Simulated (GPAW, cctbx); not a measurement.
# Bonding in TaBi2 as X-rays see it

Question: by how much does bonding change the X-ray structure factors of TaBi2, how firmly does DFT give the change, and what does a routine refinement make of it?

The start was made by putting kin elements into a known structure type; the compound need not exist, or be stable, in this form. All numbers below are calculated.

## Step 1: Relax the structure

The density hangs on the geometry, so cell and atoms are relaxed first, with the symmetry held. The cutoff is set higher than for the density because stress converges slowly with plane waves.

Settings: GPAW 26.7.0, PBE, 570 eV, 4×4×4 k-points, Fermi–Dirac width 0.1 eV, BFGS to 0.03 eV/Å.

```text
cell
1.0
    -3.493500000    3.493500000    3.017000000
     3.493500000   -3.493500000    3.017000000
     3.493500000    3.493500000   -3.017000000
Bi Ta
4 2
Direct
0.851400000 0.648600000 0.500000000
0.351400000 0.851400000 0.202800000
0.148600000 0.351400000 0.500000000
0.648600000 0.148600000 0.797200000
0.750000000 0.750000000 0.000000000
0.250000000 0.250000000 0.000000000
```

```console
$ OMP_NUM_THREADS=1 mpirun -n 4 gpaw python run.py > gpaw.log
```

```text
BFGS:    0      -36.914521        0.991931
BFGS:    1      -36.973305        0.756882
BFGS:    2      -37.081557        0.298211
BFGS:    3      -37.089831        0.248857
...
BFGS:   10      -37.121588        0.087033
BFGS:   11      -37.122150        0.044820
BFGS:   12      -37.122463        0.012490
cell  5.8491 5.8491 5.8491  104.75 104.75 119.40
volume 150.526 A^3, largest force 0.009 eV/A, largest stress 0.06 GPa
```

After 12 steps the volume has changed by +2.2 % and the energy by -0.208 eV; the largest stress left is 0.06 GPa. It took 8.4 min on 4 cores of Arm Neoverse N1 (shared host), peak memory 1.3 GiB.

Relaxed structure: I4/mcm (no. 140), a = 7.1419 Å, b = 7.1419 Å, c = 5.9022 Å, α = 90.00°, β = 90.00°, γ = 90.00°.

```
atom  mult.       x       y    z
 Bi1      8  0.1556  0.3444  1/2
 Ta1      4       0       0  3/4
```

## Step 2: The all-electron density

X-rays see the whole electron density, so the PAW density is rebuilt with its core regions. Subtracting spherical free atoms from the same code cancels the cores and leaves the deformation density Δρ, the part due to bonding.

Settings: PBE, 450 eV, 5×5×5 k-points, Fermi–Dirac width 0.1 eV; primitive cell of 6 atoms.

```console
$ OMP_NUM_THREADS=1 mpirun -n 4 gpaw python run.py > gpaw.log
```

```text
|iter:   1|       0s |  -37.360165 | -0.00 |       |
|iter:   2|       4s |  -37.279148 | -2.10 | -1.47 |
|iter:   3|       8s |  -37.038366 | -1.99 | -1.51 |
...
|iter:   8|      28s |  -36.994979c| -5.48 | -4.06c|
|iter:   9|      32s |  -36.994975c| -6.32 | -4.57c|
|iter:  10|      36s |  -36.994976c| -7.55c| -4.99c|
```

```text
grid (60, 60, 60)  electrons 478.000  moved by bonding 1.219 e
deformation density beyond 0.5 A of the nuclei: max 0.166, min -0.079 e/A^3
atom        x       y       z   Voronoi charge  moment
Bi1    0.8444  0.6556  0.5000      0.030       0.00
Bi2    0.3444  0.8444  0.1889      0.030       0.00
Bi3    0.1556  0.3444  0.5000      0.030       0.00
Bi4    0.6556  0.1556  0.8111      0.030       0.00
Ta5    0.7500  0.7500  0.0000     -0.060       0.00
Ta6    0.2500  0.2500  0.0000     -0.060       0.00
mean inner potential of superposed free atoms 25.059 V
total magnetic moment 0.000 muB
```

Deformation density in a plane through the shortest contact of the Ta atom at the origin, in 0.01 e/Å³ (clipped at ±99); x from -1.6 to 4.6 Å, y from 2.4 down to -2.4 Å:

```text
 -2  -2  -1   0   0  -2  -2   .   .  -2  -2   0   0  -1  -2  -2
 -1  -1   0   1   1   1   0  -3  -3   0   1   1   1   0  -1  -1
  1   1   0   1   2   3   3   2   2   3   3   2   0   0   1   1
  2   1  -1  -2   0   1   3   4   4   3   1   0  -2  -1   1   2
  3   2  -4  -5   3  -4  -1   4   4  -1  -4   3  -5  -4   2   3
  6   5   2  -8   .  -6   2   6   6   2  -6   .  -8   2   6   6
  9   9  15   .   .   1  13   9   9  13   .   .   .  15   9   9
  6   6   2  -8   .  -6   2   6   6   2  -6   .  -8   2   5   6
  3   2  -4  -5   3  -4  -1   4   4  -1  -4   3  -5  -4   2   3
  2   1  -1  -2   0   1   3   4   4   3   1   0  -2  -1   1   2
  1   1   0   0   2   3   3   2   2   3   3   2   1   0   1   1
 -1  -1   0   1   1   1   0  -3  -3   0   1   1   1   0  -1  -1
 -2  -2  -1   0   0  -2  -2   .   .  -2  -2   0   0  -1  -2  -2
```

Atoms in or within 0.15 Å of the plane: Ta (0.0, 0.0), Ta (3.0, 0.0) Å. Dots mark points within about 0.45 Å of a nucleus; large values next to them are atomic features.

Ta gains most (-0.06 e) and Bi loses most (+0.03 e), which isn't the order of electronegativity: valence and coordination count too, and Voronoi cells cut space at the midplane whatever the atoms' sizes. Along the shortest contact from the Ta atom at the map's origin, Ta–Ta at 2.95 Å, Δρ is +0.09 e/Å³ at the midpoint and highest, +0.16, 0.66 Å from Ta (points within 0.5 Å of a nucleus left out): a bond charge, the mark of covalency. At the midpoints of other shortest contacts it is +0.03 (Bi–Ta, 3.08 Å) and +0.05 (Bi–Bi, 3.14 Å) e/Å³. Point values carry grid noise of about 0.01 e/Å³. The run needed 10 iterations, 52 s.

## Step 3: From the density to structure factors

The Fourier components of Δρ, added to those of the free atoms, give the static X-ray structure factors; the Mott–Bethe relation turns them into the Fourier components V of the potential that fast electrons feel.

```text
static structure factors of the conventional cell: F in electrons, V (Mott-Bethe) in volts
   h  k  l      d  |F| table  |F| free   |F| DFT   change   |V| free  |V| DFT  change %
   1  1  0  5.0501    79.084    79.111    79.648    0.538     2.064    1.855    -10.1
   2  0  0  3.5709    38.250    38.305    38.655    0.350     0.941    0.873     -7.2
   0  0  2  2.9511   326.666   326.513   326.861    0.348     6.031    5.985     -0.8
   2  1  1  2.8090   442.887   442.681   442.676   -0.005     8.134    8.135      0.0
   1  1  2  2.5480   424.007   423.690   422.988   -0.702     7.501    7.570      0.9
   2  2  0  2.5250   326.229   325.943   325.537   -0.406     5.758    5.798      0.7
   2  0  2  2.2748   446.792   446.363   445.279   -1.084     7.444    7.530      1.1
   3  1  0  2.2585   540.271   539.806   539.191   -0.615     8.958    9.006      0.5
   2  2  2  1.9186   156.493   156.018   155.695   -0.323     2.394    2.412      0.8
   3  2  1  1.8779   100.028   100.010    99.803   -0.207     1.494    1.505      0.7
   3  1  2  1.7935    54.981    55.441    55.478    0.037     0.770    0.768     -0.2
   4  0  0  1.7855   142.918   143.366   143.101   -0.265     2.044    2.057      0.6
   3  3  0  1.6834   259.367   259.793   259.470   -0.324     3.606    3.620      0.4
   2  1  3  1.6751   384.526   384.479   384.499    0.020     5.379    5.378     -0.0
```

The largest X-ray change is -1.08 e on 202, 0.2 % of |F|. For electrons V goes as (Z − F)/g², so a change of F counts against Z − F, which is small at low angle and wherever the atoms' terms cancel: |V| of 110 moves by -10.1 % (2.06 to 1.85 V) against +0.7 % in |F|. The tabulated Hartree–Fock atoms differ from the free DFT atoms by up to 0.47 e, so the choice of reference atom matters too.

## Step 4: The functional ladder

The same geometry is run with other functionals, to see whether the bonding signal is larger than the spread between approximations. Free atoms are LDA for LDA and PBE otherwise. Any other changed setting is in the row's label.

```
   run  ΔF 202 (e)  ΔF 112 (e)  ΔF 310 (e)  q(Ta) (e)  moved (e)  time
   PBE      -1.084      -0.702      -0.615     -0.060      1.219  52 s
   LDA      -1.054      -0.683      -0.598     -0.054      1.170  51 s
revPBE      -1.085      -0.701      -0.609     -0.060      1.242  52 s
```

At the base's settings ΔF(202) spans -1.085 to -1.054 e, a spread of 3 % of the PBE value; over the three listed reflections the spread is at most 3 %, so sign and size hold across the functionals. Times are from shared hosts.

## Step 5: What a spherical-atom refinement makes of it

Routine crystallography fits spherical atoms. To see the bias, intensities are simulated from tabulated atoms plus the DFT change ΔF, so that bonding alone can misfit (9470 reflections of the full sphere, merged to the counts below, to 0.4 Å, 1 % proportional noise plus counting noise, assumed isotropic U as listed, Δρ smeared by the mean U) and refined with cctbx over different ranges.

```csv
range,data,R1,GooF,U Bi1 (true 0.0058),U Ta1 (true 0.0061),largest shift (Å),"Δρ max, min (e/Å³)"
all data,693,0.0034,0.95,0.0058,0.0061,0.0000,"0.72, -0.66"
"low resolution, d > 0.84",83,0.0025,1.08,0.0058,0.0061,0.0001,"0.36, -0.21"
"high order, d < 0.75",576,0.0039,0.93,0.0058,0.0061,0.0000,"0.44, -0.56"
"occupancies free, d > 0.7",145,0.0026,1.04,0.0058,0.0061,0.0000,"0.44, -0.32"
```

With all data GooF is 0.95, so at this noise the bonding hardly shows; the top residual peak lies 1.48 Å from Ta and 1.48 Å from Ta, between them. No U is off by more than 3 s.u. at low resolution. With Bi1 held at 1 and the scale free, the other occupancies refine to Ta1 1.000(0.001), within three s.u. of full.

## Step 6: Answer

Bonding moves 1.22 e in the primitive cell of TaBi2 and changes the structure factors of the conventional cell in the table above by at most 1.08 e (202, 0.2 %), and among reflections above 2 % of the strongest by up to 0.9 % (200). The shortest bond, Ta–Ta, has Δρ = +0.09 e/Å³ at its midpoint, a covalent bond charge. At the base's settings ΔF(202) spans -1.085 to -1.054 e, a spread of 3 % of the PBE value; over the three listed reflections the spread is at most 3 %, so sign and size hold across the functionals. With all data GooF is 0.95, so at this noise the bonding hardly shows. Limits: static density, frozen cores, no spin–orbit coupling.

[Outputs are excerpts: Python notices, other lines and further rows are left out; steps that failed or that the build refused (PBEsol, TPSS) are not shown.]

[Logs are printed without paths, hosts, clocks, repeated set-up lines and the standing remarks that a program may print on its own settings, such as how far it seeks lower states.]
